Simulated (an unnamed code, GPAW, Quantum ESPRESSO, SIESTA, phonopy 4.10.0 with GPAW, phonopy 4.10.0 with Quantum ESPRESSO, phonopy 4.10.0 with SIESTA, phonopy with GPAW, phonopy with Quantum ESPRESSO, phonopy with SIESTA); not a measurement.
# CaZr3 (Pm-3m): zone-centre modes from displaced atoms

Is this structure of CaZr3 (Pm-3m) stable at the zone centre, and do the programs agree?

Calculated with Quantum ESPRESSO 7.5; DFT LDA, plane waves, GBRV ultrasoft pseudopotentials (first level).

Most raw output is cut from this account.

The structure was built from a prototype and need not be the compound's stable phase.

**1. Starting point**

Symmetry: Pm-3m, No. 221, cubic system. Conventional cell: a = 4.754 Å, b = 4.754 Å, c = 4.754 Å, α = 90.00°, β = 90.00°, γ = 90.00°. Ca has 12 Zr at 3.36 Å nearest. Zr has 4 Ca at 3.36 Å and 8 Zr at 3.36 Å nearest. Farther neighbours are not listed.

**2. A probe with smearing**

A cheap run with smearing and empty bands tells whether the crystal has a gap, which sets the smearing width and the k meshes later on.

This step: DFT LDA, scalar-relativistic, plane waves, PAW; PAW set soft_1 (unnamed code).

input.yaml reads:

```yaml
crystal:
  lattice:
    - [4.75372192, 0.0, 0.0]
    - [0.0, 4.75372192, 0.0]
    - [0.0, 0.0, 4.75372192]
  atoms:
    - { symbol: Ca, position: [0.0, 0.0, 0.0] }
    - { symbol: Zr, position: [0.0, 0.5, 0.5] }
    - { symbol: Zr, position: [0.5, 0.0, 0.5] }
    - { symbol: Zr, position: [0.5, 0.5, 0.0] }
kpoints:
  mp_grid: { grid: [4, 4, 4] }
hamiltonian:
  xc: lda
  pseudopotentials: { kind: paw, paw: { folder: soft_1 }, xc_functional: pbe }
scf:
  occupations: { method: gaussian, width: 0.1 }
output:
  forces: true
  stress: true
  eigenvalues: true
```

Launch:

```sh
$ dft run input.yaml --threads 4 --pin off --max-ram 9216MiB --backend cpu --events-out ev --progress --plain --runs-dir out
```

The job ended after 0.95 s (4 threads of Intel Xeon at 2.70GHz, shared host; peak memory 0.38 GiB; 2.5 s of CPU time).

Worked out from the results:

```yaml
pressure: -8.619 GPa
volume_per_atom: 26.86 Å³
gap_on_the_k_mesh: 0 eV
```

No gap opens on this mesh, so smearing is kept; the start stands at -8.6 GPa.

**3. The level's own cell, Quantum ESPRESSO LDA**

A level has its own equilibrium cell, which is sought here; levels that aren't relaxed below take the first one's cell. Plane waves with GBRV ultrasoft potentials: the basis doesn't move with the atoms and converges with the cutoff.

This step: DFT LDA, plane waves, GBRV ultrasoft pseudopotentials (Quantum ESPRESSO 7.5).

relax.py reads:

```python
import os
import numpy as np
from ase.io import read, write
from ase.calculators.espresso import Espresso, EspressoProfile
from ase.constraints import FixSymmetry
from ase.optimize import BFGS
from ase.filters import FrechetCellFilter

def calculator(label):
    return Espresso(profile=EspressoProfile(command='mpirun -n 4 pw.x -nk 4', pseudo_dir=os.path.abspath('pseudo')), directory=label,
                    pseudopotentials={'Ca': 'Ca.upf', 'Zr': 'Zr.upf'}, kpts=(10, 10, 10),
                    input_data=dict(ecutwfc=54.0, ecutrho=324.0, occupations='smearing', smearing='fd', degauss=0.00735, conv_thr=1e-10,
                                    mixing_beta=0.7, electron_maxstep=200, tprnfor=True, tstress=True, disk_io='none'))

atoms = read('POSCAR')
atoms.set_constraint(FixSymmetry(atoms, symprec=1e-3))
atoms.calc = calculator('relax')
opt = BFGS(FrechetCellFilter(atoms), trajectory='relax.traj')
if not opt.run(fmax=0.002, steps=80):
    raise RuntimeError('relaxation not converged')
print('cell', atoms.cell.cellpar().round(4), 'volume per atom', round(atoms.get_volume() / len(atoms), 4))
```

POSCAR reads:

```
Ca Zr
 1.0000000000000000
     4.7537219200000003    0.0000000000000000    0.0000000000000000
     0.0000000000000000    4.7537219200000003    0.0000000000000000
     0.0000000000000000    0.0000000000000000    4.7537219200000003
 Ca  Zr 
   1   3
Direct
  0.0000000000000000  0.0000000000000000  0.0000000000000000
  0.0000000000000000  0.5000000000000000  0.5000000000000000
  0.5000000000000000  0.0000000000000000  0.5000000000000000
  0.5000000000000000  0.5000000000000000  0.0000000000000000
```

Launch:

```sh
$ python relax.py
```

The steps of the relaxation:

```tsv
step	energy less that of the first step (eV)	volume (Å³)
1	0.0000	107.42
2	-0.0814	105.81
3	-0.4217	91.36
4	-0.4268	92.88
5	-0.4268	92.76
```

```tsv
conventional cell, symmetrised	before	after	change
a (Å)	4.754	4.527	-4.8 %
b (Å)	4.754	4.527	-4.8 %
c (Å)	4.754	4.527	-4.8 %
volume (Å³/atom)	26.86	23.19	-13.7 %
```

The relaxed structure:

```cif
data_structure
_symmetry_space_group_name_H-M 'P 1'
_symmetry_Int_Tables_number 1
_cell_length_a 4.5267
_cell_length_b 4.5267
_cell_length_c 4.5267
_cell_angle_alpha 90.000
_cell_angle_beta 90.000
_cell_angle_gamma 90.000
_cell_volume 92.76
loop_
_atom_site_label
_atom_site_type_symbol
_atom_site_fract_x
_atom_site_fract_y
_atom_site_fract_z
_atom_site_occupancy
Ca1 Ca 0.00000 0.00000 0.00000 1
Zr2 Zr 0.00000 0.50000 0.50000 1
Zr3 Zr 0.50000 0.00000 0.50000 1
Zr4 Zr 0.50000 0.50000 0.00000 1
```

Worked out from the results:

```yaml
volume_per_atom: 23.19 Å³
```

The cutoff is raised for this step, since the stress converges more slowly than the forces and a low one would shrink the cell.

**4. Forces on displaced atoms, Quantum ESPRESSO LDA (own cell)**

At the zone centre all cells move alike, so single atoms of the unit cell are moved, by 0.02 Å along the few directions that symmetry leaves unlike.

forces.py reads:

```python
import os
import numpy as np
from ase.io import read, write
from ase.calculators.espresso import Espresso, EspressoProfile
from glob import glob

def calculator(label):
    return Espresso(profile=EspressoProfile(command='mpirun -n 4 pw.x -nk 4', pseudo_dir=os.path.abspath('pseudo')), directory=label,
                    pseudopotentials={'Ca': 'Ca.upf', 'Zr': 'Zr.upf'}, kpts=(10, 10, 10),
                    input_data=dict(ecutwfc=40.0, ecutrho=240.0, occupations='smearing', smearing='fd', degauss=0.00735, conv_thr=1e-10,
                                    mixing_beta=0.7, electron_maxstep=200, tprnfor=True, tstress=False, disk_io='none'))

forces = []
for name in sorted(glob('POSCAR-*')):
    atoms = read(name, format='vasp')
    atoms.calc = calculator(name.replace('POSCAR', 'disp'))
    forces.append(atoms.get_forces())
    print(name, 'energy', round(atoms.get_potential_energy(), 6), 'eV  largest force', round(float(abs(forces[-1]).max()), 5), 'eV/A', flush=True)
np.save('forces.npy', np.array(forces))
```

POSCAR reads:

```
Ca Zr
 1.0000000000000000
     4.5266998999999970    0.0000000000000000    0.0000000000000000
     0.0000000000000000    4.5266998999999970    0.0000000000000000
     0.0000000000000000    0.0000000000000000    4.5266998999999970
 Ca  Zr 
   1   3
Direct
  0.0000000000000000  0.0000000000000000  0.0000000000000000
  0.0000000000000000  0.5000000000000000  0.5000000000000000
  0.5000000000000000  0.0000000000000000  0.5000000000000000
  0.5000000000000000  0.5000000000000000  0.0000000000000000
```

displace.py reads:

```python
import phonopy
from phonopy.interface.calculator import read_crystal_structure, write_supercells_with_displacements

cell, info = read_crystal_structure('POSCAR', interface_mode='vasp')
ph = phonopy.Phonopy(cell, supercell_matrix=[1, 1, 1], primitive_matrix='P')
ph.generate_displacements(distance=0.02)
write_supercells_with_displacements('vasp', ph.supercell, ph.supercells_with_displacements)
ph.save('phonopy_disp.yaml')
print(len(ph.supercells_with_displacements), 'displaced supercells of', len(ph.supercell), 'atoms')
```

Launch:

```sh
$ python displace.py
$ python forces.py
```

The largest force components lie between 0.071 and 0.11 eV/Å. The forces are taken at 40 Ry, well under the cutoff of the relaxation, so they carry a larger basis error.

**5. From forces to phonons, Quantum ESPRESSO LDA (own cell)**

Forces over shifts give the constants, symmetry fills in the rest, and the drift of the forces is removed so that the acoustic modes vanish at Γ.

phonons.py reads:

```python
import numpy as np
import phonopy

ph = phonopy.load('phonopy_disp.yaml', produce_fc=False, is_nac=False)
f = np.load('forces.npy')
ph.forces = f - f.mean(axis=1, keepdims=True)
ph.produce_force_constants()
ph.symmetrize_force_constants()
ph.run_qpoints([[0, 0, 0]])
print('THz', np.round(ph.qpoints.frequencies[0], 3))
ph.set_irreps([0, 0, 0], degeneracy_tolerance=0.05)
ph.show_irreps()
```

Launch:

```sh
$ python phonons.py
```

Numbers from this step:

```yaml
highest_optical_zone_centre_mode_no_lo_to_term: 210.4 cm⁻¹
lowest_optical_zone_centre_mode: 96.8 cm⁻¹
```

No LO-TO term; unit eigenvectors of the mass-weighted matrix. Modes at Γ, with each element's share of the kinetic energy:

```tsv
mode	frequency (cm⁻¹)	symmetry	Ca %	Zr %
1	0.0	T1u	13	87
2	0.0	T1u	13	87
3	0.0	T1u	13	87
4	96.8	T1u	2	98
5	96.8	T1u	2	98
6	96.8	T1u	2	98
7	145.2	T2u	0	100
8	145.2	T2u	0	100
9	145.2	T2u	0	100
10	210.4	T1u	85	15
11	210.4	T1u	85	15
12	210.4	T1u	85	15
```

Displacements in mode 6 (96.8 cm⁻¹), the largest set to 1:
```
Ca1  0.02 -0.05 -0.26
Zr2 -0.08 -0.09 -0.44
Zr3  0.04  0.19 -0.44
Zr4  0.04 -0.09  1.00
```

Displacements in mode 8 (145.2 cm⁻¹), the largest set to 1:
```
Ca1  0.00  0.00  0.00
Zr2  0.00  1.00  0.29
Zr3  0.04  0.00 -0.29
Zr4 -0.04 -1.00  0.00
```

The lowest optical mode at Γ lies at 97 cm⁻¹.

**6. Forces on displaced atoms, GPAW LDA**

Plane waves don't move with the atoms and converge with the cutoff; the PAW setups add fixed atomic parts.

This step: DFT LDA, scalar-relativistic, plane waves, GPAW PAW setups (GPAW 26.7.0).

forces.py reads:

```python
import os
import numpy as np
from ase.io import read, write
from gpaw import GPAW, PW, FermiDirac
from glob import glob
from ase.parallel import parprint, world

def calculator(label):
    return GPAW(mode=PW(500), xc='LDA', kpts={'size': (10, 10, 10), 'gamma': True}, occupations=FermiDirac(0.1),
                convergence={'forces': 1e-4, 'density': 1e-7}, maxiter=200, txt=label + '.txt')

forces = []
for name in sorted(glob('POSCAR-*')):
    atoms = read(name, format='vasp')
    atoms.calc = calculator(name.replace('POSCAR', 'disp'))
    forces.append(atoms.get_forces())
    parprint(name, 'energy', round(atoms.get_potential_energy(), 6), 'eV  largest force', round(float(abs(forces[-1]).max()), 5), 'eV/A', flush=True)
if world.rank == 0:
    np.save('forces.npy', np.array(forces))
```

POSCAR is that of step 4.

displace.py is that of step 4.

Launch:

```sh
$ python displace.py
$ mpirun -n 4 gpaw python forces.py
```

Numbers from this step:

* net force left over, by displaced cell: 1.00e-5, 0 eV/Å

The largest force components lie between 0.071 and 0.11 eV/Å.

**7. Force constants by phonopy, GPAW LDA**

phonons.py is that of step 5.

Launch:

```sh
$ python phonons.py
```

Numbers from this step:

| Property | Result |
| --- | --- |
| highest optical zone-centre mode (no LO-TO term) | 211.9 cm⁻¹ |
| lowest optical zone-centre mode | 94.43 cm⁻¹ |

No LO-TO term; unit eigenvectors of the mass-weighted matrix. Modes at Γ, with each element's share of the kinetic energy:

```tsv
mode	frequency (cm⁻¹)	symmetry	Ca %	Zr %
1	0.0	T1u	13	87
2	0.0	T1u	13	87
3	0.0	T1u	13	87
4	94.4	T1u	2	98
5	94.4	T1u	2	98
6	94.4	T1u	2	98
7	145.8	T2u	0	100
8	145.8	T2u	0	100
9	145.8	T2u	0	100
10	211.9	T1u	85	15
11	211.9	T1u	85	15
12	211.9	T1u	85	15
```

Displacements in mode 4 (94.4 cm⁻¹), the largest set to 1:
```
Ca1  0.01 -0.26 -0.23
Zr2 -0.03 -0.44 -0.39
Zr3  0.02  1.00 -0.39
Zr4  0.02 -0.44  0.88
```

Displacements in mode 8 (145.8 cm⁻¹), the largest set to 1:
```
Ca1  0.00  0.00  0.00
Zr2  0.00  1.00  0.97
Zr3  0.64  0.00 -0.97
Zr4 -0.64 -1.00  0.00
```

The highest optical mode goes from 210.4 cm⁻¹ in the first level to 211.9 cm⁻¹ in the same cell.

**8. The two compared: Quantum ESPRESSO LDA GBRV ultrasoft 40 (own cell) and GPAW LDA 500**

Modes are matched by rank at each shared wavevector, so modes of unlike symmetry can be paired where their order differs.

Numbers from this step:

- root-mean-square difference: 1.65 cm⁻¹
- largest difference: 2.37 cm⁻¹

Mode numbers are those of the first run; the acoustic modes at Γ are left out. Frequencies side by side, by row:

```tsv
q (reciprocal lattice)	mode	Quantum ESPRESSO LDA GBRV ultrasoft 40 (own cell) (cm⁻¹)	GPAW LDA 500 (cm⁻¹)
0 0 0	4	96.8	94.43
0 0 0	5	96.8	94.43
0 0 0	6	96.8	94.43
0 0 0	7	145.2	145.8
0 0 0	8	145.2	145.8
0 0 0	9	145.2	145.8
0 0 0	10	210.4	211.9
0 0 0	11	210.4	211.9
0 0 0	12	210.4	211.9
```

The largest difference on the solved modes is 2.4 cm⁻¹, 1.1 % of the first level's highest frequency.

**9. Forces on displaced atoms, SIESTA LDA SZP**

Strictly confined atomic orbitals (SZP) keep the basis small; forces then carry an error of the basis and a ripple from the real-space grid.

This step: DFT LDA, numerical atomic orbitals (SZP), PseudoDojo norm-conserving pseudopotentials converted to PSML (SIESTA 5.4.2).

forces.py reads:

```python
import os
import numpy as np
from ase.io import read, write
from ase.units import Rydberg
from ase.calculators.siesta import Siesta
from ase.calculators.siesta.parameters import Species
from glob import glob

def calculator(label):
    return Siesta(label='siesta', directory=label, command='mpirun -n 4 siesta < PREFIX.fdf > PREFIX.out', xc='PW92', basis_set='SZP',
                  energy_shift=0.01 * Rydberg, mesh_cutoff=800 * Rydberg, spin='non-polarized', pseudo_path=os.path.abspath('pseudo'), symlink_pseudos=True,
                  species=[Species(symbol=e, basis_set='SZP', pseudopotential=e + '.psml') for e in ['Ca', 'Zr']],
                  fdf_arguments={'kgrid.MonkhorstPack': ['10 0 0 0.0', '0 10 0 0.0', '0 0 10 0.0'], 'SCF.DM.Tolerance': 1e-6, 'MaxSCFIterations': 200, 'SCF.MustConverge': True,
                                 'ElectronicTemperature': '0.1 eV', 'SCF.Mixer.Weight': 0.2, 'SCF.Mixer.History': 8, 'Diag.ParallelOverK': True,
                                 'Grid.CellSampling': ['0.5 0.5 0.0', '0.5 0.0 0.5', '0.0 0.5 0.5']})

forces = []
for name in sorted(glob('POSCAR-*')):
    atoms = read(name, format='vasp')
    atoms.calc = calculator(name.replace('POSCAR', 'disp'))
    forces.append(atoms.get_forces())
    print(name, 'energy', round(atoms.get_potential_energy(), 6), 'eV  largest force', round(float(abs(forces[-1]).max()), 5), 'eV/A', flush=True)
np.save('forces.npy', np.array(forces))
```

POSCAR is that of step 6.

displace.py is that of step 6.

Launch:

```sh
$ python displace.py
$ python forces.py
```

Worked out from the results:

```yaml
net_force_left_over_by_displaced_cell: 9.00e-5, 1.00e-5 eV/Å
```

The largest force components lie between 0.11 and 0.19 eV/Å.

**10. From forces to phonons, SIESTA LDA SZP**

phonons.py is that of step 7.

Launch:

```sh
$ python phonons.py
```

Worked out from the results:

| Property | Result |
| --- | --- |
| highest optical zone-centre mode (no LO-TO term) | 277.8 cm⁻¹ |
| lowest optical zone-centre mode | 94.85 cm⁻¹ |

No LO-TO term; unit eigenvectors of the mass-weighted matrix. The modes at Γ (shares of kinetic energy by element, %):

```tsv
mode	frequency (cm⁻¹)	symmetry	Ca %	Zr %
1	0.0	T1u	13	87
2	0.0	T1u	13	87
3	0.0	T1u	13	87
4	94.8	T1u	5	95
5	94.8	T1u	5	95
6	94.8	T1u	5	95
7	175.2	T2u	0	100
8	175.2	T2u	0	100
9	175.2	T2u	0	100
10	277.8	T1u	83	17
11	277.8	T1u	83	17
12	277.8	T1u	83	17
```

Displacements in mode 4 (94.8 cm⁻¹), the largest set to 1:
```
Ca1  0.00  0.14 -0.39
Zr2  0.01  0.16 -0.41
Zr3  0.00 -0.37 -0.41
Zr4  0.00  0.16  1.00
```

Displacements in mode 12 (277.8 cm⁻¹), the largest set to 1:
```
Ca1  0.00  0.59  1.00
Zr2  0.00 -0.13 -0.22
Zr3  0.00  0.00 -0.22
Zr4  0.00 -0.13 -0.01
```

The highest optical mode goes from 210 cm⁻¹ in the first level to 278 cm⁻¹ in the same cell.

**11. The two compared: Quantum ESPRESSO LDA GBRV ultrasoft 40 (own cell) and SIESTA LDA SZP**

Numbers from this step:

* root-mean-square difference: 42.62 cm⁻¹
* largest difference: 67.41 cm⁻¹

Optical modes, paired by symmetry label. Frequencies side by side, by row:

```tsv
q (reciprocal lattice)	mode	Quantum ESPRESSO LDA GBRV ultrasoft 40 (own cell) (cm⁻¹)	SIESTA LDA SZP (cm⁻¹)
0 0 0	4	96.8	94.85
0 0 0	5	96.8	94.85
0 0 0	6	96.8	94.85
0 0 0	7	145.2	175.2
0 0 0	8	145.2	175.2
0 0 0	9	145.2	175.2
0 0 0	10	210.4	277.8
0 0 0	11	210.4	277.8
0 0 0	12	210.4	277.8
```

The largest difference on the solved modes is 67.4 cm⁻¹, 32 % of the first level's highest frequency, on a mode that goes from 210 to 278 cm⁻¹. With one functional a miss of this size is no scatter between programs: it points to the atomic-orbital basis or the pseudopotentials of the second run.

**12. All levels side by side**

Results are set side by side.

Optical modes at the zone centre, no LO-TO term. Levels:

```tsv
level	volume (Å³/atom)	highest (cm⁻¹)	median (cm⁻¹)	lowest optical (cm⁻¹)	imaginary modes
Quantum ESPRESSO LDA GBRV ultrasoft 40 (own cell)	23.19	210.4	145.2	96.8	0
GPAW LDA 500	23.19	211.9	145.8	94.4	0
SIESTA LDA SZP	23.19	277.8	175.2	94.8	0
```

The highest mode spans 210.4 to 277.8 cm⁻¹ over the rows.

**13. Summary of results**

```yaml
space_group_after_relaxation: Pm-3m
highest_and_lowest_optical_mode_quantum_espresso_lda_gbrv_ultrasoft_40_own_cell: 210 and 97 cm⁻¹
highest_and_lowest_optical_mode_gpaw_lda_500: 212 and 94 cm⁻¹
highest_and_lowest_optical_mode_siesta_lda_szp: 278 and 95 cm⁻¹
highest_optical_zone_centre_mode_no_lo_to_term_first_level: 210.4 cm⁻¹
```

In words: With Quantum ESPRESSO LDA the optical modes of CaZr3 at the zone centre run from 97 to 210 cm⁻¹, so it is stable at Γ. In the first level's cell, GPAW LDA 500 misses Quantum ESPRESSO LDA GBRV ultrasoft 40 by 0.78 %, and SIESTA LDA SZP, the farthest, misses it by 20 % of its highest frequency (root mean square). GPAW LDA 500 and SIESTA LDA SZP stand 20 % apart by the same measure. Where modes are paired by rank, a crossing of modes can hide larger changes than these shares show. No row of the table has an imaginary mode at the zone centre; other wavevectors were not solved. These are harmonic frequencies at zero temperature: anharmonic shifts and linewidths and thermal expansion are left out. In a metal the frequencies hang on the k mesh and the smearing, most of all near Kohn anomalies. The unnamed code's run uses PAW files made for PBE under another functional. The structure is a hypothetical one, built on a prototype. The electrons are smeared by 0.1 eV in the forces, which acts like an electron temperature; in a metal or semimetal, modes can move by several per cent with it and with the k mesh.

[Host names and launcher messages were left out of these logs when they were recorded.]

[Logs are printed without paths, hosts, clocks, repeated set-up lines and the standing remarks that a program may print on its own settings, such as how far it seeks lower states.]

[Hosts, paths, dates, database ids (printed as entryN), source tags and the programs' standing remarks are cut or masked in the printed files.]
